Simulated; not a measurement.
**ZnIF (1T monolayer (Janus)): the gap up the ladder of methods**

What gap does each level of theory give for ZnIF (1T monolayer (Janus)), and in what time?

Method: density functionals, hybrids and G0W0, plane waves, PAW.

This is a report of a sequence of runs, with most program output left out.

In doubt: masses and optical values from hybrid runs of this build are listed as unsure, which bears on the screening that GW takes from such a start.

**1. Set-up**

The cell holds 3 atoms: 1 Zn, 1 F and 1 I. Its edges and angles: a = 3.754 Å, b = 3.754 Å, c = 28.200 Å, α = 90.0°, β = 90.0°, γ = 120.0°. Vacuum lies along c.

The structure was relaxed with PBE. The runs that relaxed it are not among those shown. Spin-orbit coupling is left out unless a step names it. The default PAW set here is soft_2. Its files were made with PBE. The Coulomb interaction is cut off across the vacuum.

**2. PBE on the 6×6×1 mesh**

Levels along a band path and on the mesh show where this functional puts the band edges.

This step: DFT, PBE, plane waves, PAW.

File input.yaml:

```yaml
crystal:
  lattice:
    - [3.7535973276, 0.0, 0.0]
    - [-1.8767986638, 3.2507106413, 0.0]
    - [0.0, 0.0, 28.2]
  atoms:
    - { symbol: Zn, position: [0.0, 0.0, 0.5154609544] }
    - { symbol: F, position: [0.3333333333, 0.6666666667, 0.5444144043] }
    - { symbol: I, position: [0.6666666667, 0.3333333333, 0.4555855957] }
  periodic: [true, true, false]
kpoints:
  mp_grid: { grid: [6, 6, 1] }
  band_path:
    path:
      - [0, 0, 0]
      - [0.5, 0, 0]
      - [0.3333333333333, 0.3333333333333, 0]
      - [0, 0, 0]
    npoints: 10
hamiltonian:
  xc: pbe
scf:
  occupations: { method: fermi_dirac, width: 0.02 }
  n_extra_bands: 5
output:
  eigenvalues: true
  forces: true
  stress: true
  write_density: true
  write_potential: true
  elf: true
  volumetric_format: npy
```

Run with:

```console
dft run input.yaml --threads 4 --pin off --max-ram 13824MiB --backend cpu --events-out ev --progress --plain --runs-dir out
```

Run time: 5.9 s. Hardware: 4 threads of Arm Neoverse V1, shared host; peak memory 0.62 GiB; 20 s of CPU time.

This step gave:

- filled bands: 18
- gap: 1.413 eV
- valence top at: Γ
- conduction bottom at: Γ
- least direct gap: 1.413 eV
- cell height: 28.20 Å
- thickness between outer atoms: 2.505 Å
- ionisation potential (top face): 5.739 eV
- electron affinity (top face): 4.325 eV

Over mesh and path the gap is 1.413 eV, direct, at k = Γ. The program's warnings for this run: xc potential rough in thin density.

**3. PBE+SOC on the 9×9×1 mesh**

This run has two-component orbitals with spin-orbit coupling.

This step: DFT, PBE with spin-orbit coupling, plane waves, PAW.

input.yaml, the sections that differ from step 2:

```yaml
kpoints:
  mp_grid: { grid: [9, 9, 1] }
  band_path:
    path:
      - [0, 0, 0]
      - [0.5, 0, 0]
      - [0.3333333333333, 0.3333333333333, 0]
      - [0, 0, 0]
    npoints: 10
scf:
  occupations: { method: fixed }
  n_extra_bands: 10
magnetization:
  noncollinear: true
  spin_orbit: true
output:
  eigenvalues: true
  forces: true
  stress: true
# crystal, hamiltonian: as in step 2
```

Run time: 43 s. Hardware: 4 threads; peak memory 1.6 GiB.

This step gave:

- filled bands: 36
- gap: 1.074 eV
- valence top at: Γ
- conduction bottom at: Γ
- least direct gap: 1.074 eV
- cell height: 28.20 Å
- thickness between outer atoms: 2.505 Å
- ionisation potential (top face): 5.386 eV
- electron affinity (top face): 4.311 eV

Over mesh and path the gap is 1.074 eV, direct, at k = Γ. PBE+SOC against PBE: 1.074 − 1.413 = −0.339 eV. The runs also differ in mesh (6×6×1 and 9×9×1), so how much of this comes from spin-orbit coupling alone is not known.

**4. r2SCAN on the 9×9×1 mesh**

r2SCAN is a meta-GGA: it depends on the kinetic-energy density as well as on the density and its gradient.

This step: DFT, r2SCAN, plane waves, PAW.

input.yaml, the sections that differ from step 3:

```yaml
kpoints:
  mp_grid: { grid: [9, 9, 1] }
  band_path:
    path: [[0.0, 0.0, 0.0], [0.5, 0.0, 0.0], [0.3333333333, 0.3333333333, 0.0]]
    npoints: 1
hamiltonian:
  xc: r2scan
scf:
  occupations: { method: fixed }
  n_extra_bands: 5
# crystal, output: as in step 3
# magnetization: removed
```

The job ended after 9.8 s (4 threads; peak memory 1.3 GiB; 37 s of CPU time).

This step gave:

```yaml
gap: 1.869 eV
valence_top_at: Γ
conduction_bottom_at: Γ
least_direct_gap: 1.869 eV
ionisation_potential_top_face: 5.892 eV
electron_affinity_top_face: 4.023 eV
```

Over mesh and listed points the gap is 1.869 eV, direct, at k = Γ. r2SCAN against PBE: 1.869 − 1.413 = +0.456 eV. The runs also differ in mesh (6×6×1 and 9×9×1) and plane-wave cutoff (420 eV and 500 eV), so how much of this comes from the functional alone is not known.

**5. HSE06 on the 6×6×1 mesh**

HSE06 mixes in a quarter of exact exchange at short range.

This step: DFT, HSE06, plane waves, PAW.

Edit input.yaml of step 4 so:

```diff
@@ -11,3 +11,3 @@
 kpoints:
-  mp_grid: { grid: [9, 9, 1] }
+  mp_grid: { grid: [6, 6, 1] }
   band_path:
@@ -16,3 +16,3 @@
 hamiltonian:
-  xc: r2scan
+  xc: hse06
 scf:
@@ -20,5 +20,4 @@
   n_extra_bands: 5
+  convergence: { dr2_threshold: 1.0e-10 }
 output:
   eigenvalues: true
-  forces: true
-  stress: true
```

Wall time 97 s (4 threads); peak memory 4.9 GiB.

Numbers from this step:

- gap: 2.458 eV
- valence top at: Γ
- conduction bottom at: Γ
- least direct gap: 2.458 eV
- ionisation potential (top face): 6.190 eV
- electron affinity (top face): 3.732 eV
- exact-exchange fraction: 0.25

Over mesh and listed points the gap is 2.458 eV, direct, at k = Γ. HSE06 against PBE: 2.458 − 1.413 = +1.045 eV, with the same mesh, files and cutoff, and both edges at the same k points.

**6. PBE0 on the 6×6×1 mesh**

PBE0 mixes in a quarter of exact exchange at all distances.

This step: DFT, PBE0, plane waves, PAW.

Edit input.yaml of step 5 so:

```diff
@@ -16,3 +16,3 @@
 hamiltonian:
-  xc: hse06
+  xc: pbe0
 scf:
@@ -20,3 +20,2 @@
   n_extra_bands: 5
-  convergence: { dr2_threshold: 1.0e-10 }
 output:
```

It took 95 s on 4 threads; peak memory 4.9 GiB.

Numbers from this step:

```
gap                             : 3.160 eV
valence top at                  : Γ
conduction bottom at            : Γ
least direct gap                : 3.160 eV
ionisation potential (top face) : 6.548 eV
electron affinity (top face)    : 3.389 eV
exact-exchange fraction         : 0.25
```

Over mesh and listed points the gap is 3.160 eV, direct, at k = Γ. PBE0 against HSE06: 3.160 − 2.458 = +0.702 eV, with the same mesh, files and cutoff, and both edges at the same k points.

**7. G0W0@PBE, 6×6×1 mesh, 457 empty bands, screening to 70 eV**

G0W0 replaces the xc potential by a self-energy built once from the orbitals of the start. Levels are corrected in the window of bands that the input names, at points of the mesh.

This step: G0W0 on PBE, plane waves, PAW.

Edit input.yaml of step 6 so:

```diff
@@ -12,11 +12,12 @@
   mp_grid: { grid: [6, 6, 1] }
-  band_path:
-    path: [[0.0, 0.0, 0.0], [0.5, 0.0, 0.0], [0.3333333333, 0.3333333333, 0.0]]
-    npoints: 1
 hamiltonian:
-  xc: pbe0
+  xc: pbe
 scf:
   occupations: { method: fixed }
-  n_extra_bands: 5
-output:
-  eigenvalues: true
+  convergence: { dr2_threshold: 1.0e-10 }
+gw:
+  n_empty_bands: 457
+  ecut_chi: 70.0
+  qp_bands: [v2, c2]
+  qp_kpoints: band_edges
+  screening: { model: contour_deformation }
```

It took 5 min on 4 threads; peak memory 4.7 GiB; 20 min of CPU time.

This step gave:

```
bands summed                                    : 475
plane waves in the screening matrix             : 501
G0W0 gap over the corrected points              : 3.324 eV
k of the valence top                            : 0, 0, 0
k of the conduction bottom                      : 0, 0, 0
starting gap on the mesh                        : 1.414 eV
Z at the valence top                            : 0.7694
Z at the conduction bottom                      : 0.8015
least direct G0W0 gap over the corrected points : 3.324 eV
```

Over 6 of 7 irreducible mesh points the G0W0 gap is 3.324 eV, direct, at k = Γ. The PBE gap of this run on the mesh is 1.414 eV. The two states that bound the G0W0 gap lie that far apart at the start, so the correction of the gap is 3.324 − 1.414 = +1.910 eV. The program marks 13 of the 24 corrected levels as in doubt (Σc rises, energies apart), neither edge state among them.

**8. G0W0@HSE06, 6×6×1 mesh, 212 empty bands, screening to 42 eV**

This step: G0W0 on HSE06, plane waves, PAW.

Edit input.yaml of step 7 so:

```diff
@@ -13,9 +13,8 @@
 hamiltonian:
-  xc: pbe
+  xc: hse06
 scf:
   occupations: { method: fixed }
-  convergence: { dr2_threshold: 1.0e-10 }
 gw:
-  n_empty_bands: 457
-  ecut_chi: 70.0
+  n_empty_bands: 212
+  ecut_chi: 42.0
   qp_bands: [v2, c2]
```

It took 4.8 min on 4 threads; peak memory 4.9 GiB.

Numbers from this step:

* bands summed: 230
* plane waves in the screening matrix: 179
* G0W0 gap over the corrected points: 3.956 eV
* k of the valence top: 0, 0, 0
* k of the conduction bottom: 0, 0, 0
* starting gap on the mesh: 2.458 eV
* Z at the valence top: 0.8231
* Z at the conduction bottom: 0.8527
* least direct G0W0 gap over the corrected points: 3.956 eV

Over 6 of 7 irreducible mesh points the G0W0 gap is 3.956 eV, direct, at k = Γ. The HSE06 gap of this run on the mesh is 2.458 eV. The two states that bound the G0W0 gap lie that far apart at the start, so the correction of the gap is 3.956 − 2.458 = +1.498 eV. G0W0@HSE06 against G0W0@PBE with 230 bands (a further run, in the table below): 3.956 − 3.228 = +0.728 eV, with the same mesh, files and cutoffs, and both edges at the same k points.

**9. Gap and time by level**

Each gap is the least one over the points named; times are wall times on shared hosts, not benchmarks. A G0W0 time includes the run's own self-consistent start. Runs with listed points see these and the mesh alone, so an edge that moves elsewhere is missed. Rows marked * are further runs, not shown as steps, whose inputs differ from the G0W0 step on the same start in the columns given; solver thresholds can differ too. Rows marked ? have an edge level that the program doubts.

| level | mesh | files, cutoff | bands summed, screening | points | gap (eV) | valence top | conduction bottom | least direct gap (eV) | time |
| --- | --- | --- | --- | --- | --- | --- | --- | --- | --- |
| PBE | 6×6×1 | soft_2 PAW, 420 eV | - | mesh and path | 1.413 | Γ | Γ | 1.413 | 5.9 s |
| PBE+SOC | 9×9×1 | soft_2 PAW, 420 eV | - | mesh and path | 1.074 | Γ | Γ | 1.074 | 43 s |
| r2SCAN | 9×9×1 | soft_2 PAW, 500 eV | - | mesh and listed points | 1.869 | Γ | Γ | 1.869 | 9.8 s |
| HSE06 | 6×6×1 | soft_2 PAW, 420 eV | - | mesh and listed points | 2.458 | Γ | Γ | 2.458 | 97 s |
| PBE0 | 6×6×1 | soft_2 PAW, 420 eV | - | mesh and listed points | 3.160 | Γ | Γ | 3.160 | 95 s |
| G0W0@PBE*? | 6×6×1 | soft_2 PAW, 420 eV | 93, 21 eV | 6 of 7 irreducible mesh points | 3.183 | Γ | Γ | 3.183 | 20 s |
| G0W0@PBE* | 6×6×1 | soft_2 PAW, 420 eV | 230, 42 eV | 6 of 7 irreducible mesh points | 3.228 | Γ | Γ | 3.228 | 63 s |
| G0W0@PBE | 6×6×1 | soft_2 PAW, 420 eV | 475, 70 eV | 6 of 7 irreducible mesh points | 3.324 | Γ | Γ | 3.324 | 5 min |
| G0W0@PBE*? | 6×6×1 | soft_2 PAW, 420 eV | 858, 105 eV | 6 of 7 irreducible mesh points | 3.383 | Γ | Γ | 3.383 | 20 min |
| G0W0@PBE* | 9×9×1 | soft_2 PAW, 420 eV | 230, 42 eV | 9 of 12 irreducible mesh points | 3.306 | Γ | Γ | 3.306 | 3.6 min |
| G0W0@PBE* | 3×3×1 | soft_2 PAW, 420 eV | 230, 42 eV | 2 of 3 irreducible mesh points | 2.695 | Γ | Γ | 2.695 | 17 s |
| G0W0@HSE06 | 6×6×1 | soft_2 PAW, 420 eV | 230, 42 eV | 6 of 7 irreducible mesh points | 3.956 | Γ | Γ | 3.956 | 4.8 min |

**10. Results**

| Item | Value |
| --- | --- |
| PBE, over mesh and path | 1.413 eV |
| PBE+SOC, over mesh and path | 1.074 eV |
| r2SCAN, over mesh and listed points | 1.869 eV |
| HSE06, over mesh and listed points | 2.458 eV |
| PBE0, over mesh and listed points | 3.160 eV |
| G0W0@PBE (475 bands, 6×6×1), over 6 of 7 irreducible mesh points | 3.324 eV |
| G0W0@HSE06, over 6 of 7 irreducible mesh points | 3.956 eV |
| known limits | finite bands, screening cutoff and k mesh; no spin-orbit coupling in G0W0; d shells not analysed; screening cutoff under 40 eV in some runs; crude mesh |

**Reading.** The rows run from 1.074 eV (PBE+SOC) to 3.956 eV (G0W0@HSE06). They differ in mesh, plane-wave cutoff, bands and screening cutoff of G0W0 and the points over which the gap was sought as well as in level, so only pairs that share these are like for like. HSE06 against PBE: 2.458 − 1.413 = +1.045 eV, with the same mesh, files and cutoff, and both edges at the same k points. PBE0 against HSE06: 3.160 − 2.458 = +0.702 eV, with the same mesh, files and cutoff, and both edges at the same k points. G0W0@HSE06 against G0W0@PBE with 230 bands: 3.956 − 3.228 = +0.728 eV, with the same mesh, files and cutoffs, and both edges at the same k points. G0W0@PBE (475 bands, 6×6×1) moves the gap of its own start on the mesh by 3.324 − 1.414 = +1.910 eV, between the same two levels. Both edges that PBE shows over mesh and path lie at k points where levels were corrected. Levels at other points were not corrected, so a lower G0W0 gap elsewhere in the zone is not ruled out. G0W0@HSE06 moves the gap of its own start on the mesh by 3.956 − 2.458 = +1.498 eV, between the same two levels. Both edges that HSE06 shows over mesh and listed points lie at k points where levels were corrected. Levels at other points were not corrected, so a lower G0W0 gap elsewhere in the zone is not ruled out. What spin-orbit coupling does to the G0W0 levels was not computed, so no sum with the G0W0 gap is formed. For G0W0@PBE: from 93 bands and 21 eV to 858 bands and 105 eV the gap moves by 3.383 − 3.183 = +0.200 eV (rung by rung 3.183, 3.228, 3.324, 3.383 eV); bands and screening cutoff rise together, so their parts are not told apart. An edge row is in doubt in the run with 858 bands, so no limit is drawn and it is not known. The other G0W0 rows are shown at one basis each (230 bands), so their distance from the limit is not known here. With the 9×9×1 mesh in place of the 6×6×1 mesh and all else as in the G0W0@PBE row with 230 bands, the gap differs by 3.306 − 3.228 = +0.078 eV, and that of the start by 1.417 − 1.414 = +0.003 eV. With the 3×3×1 mesh in place of the 6×6×1 mesh and all else as in the G0W0@PBE row with 230 bands, the gap differs by 2.695 − 3.228 = −0.533 eV, and that of the start by 1.370 − 1.414 = −0.044 eV. For G0W0@PBE (475 bands, 6×6×1): the program marks 13 of the 24 corrected levels as in doubt (Σc rises, energies apart), neither edge state among them. The G0W0 runs are scalar-relativistic. One-shot GW is known to converge slowly in bands for compounds with shallow d shells. The cell holds Zn; the filling of the d shell and its place against the gap were not analysed here. G0W0 is shown with one set of atomic data (soft_2 PAW), so the error from the files is not known here. A screening cutoff under 40 eV is crude: G0W0@PBE with 93 bands at 21 eV. The 3×3×1 mesh is crude for this cell: the images of its supercell lie only 11 Å apart.

[Paths, hosts, dates, memory and timing lines, banners, echoed tables and standing remarks are left out of the program output.]

[Logs are printed without paths, hosts, clocks, repeated set-up lines and the standing remarks that a program may print on its own settings, such as how far it seeks lower states.]

[Runs of the session that timed out or met a known fault of the program may be left out.]

[Cells called generated may have been cut or substituted from an entry of the Crystallography Open Database or the Materials Project.]

[Hosts, paths, dates, database ids (printed as entryN), source tags and the programs' standing remarks are cut or masked in the printed files.]
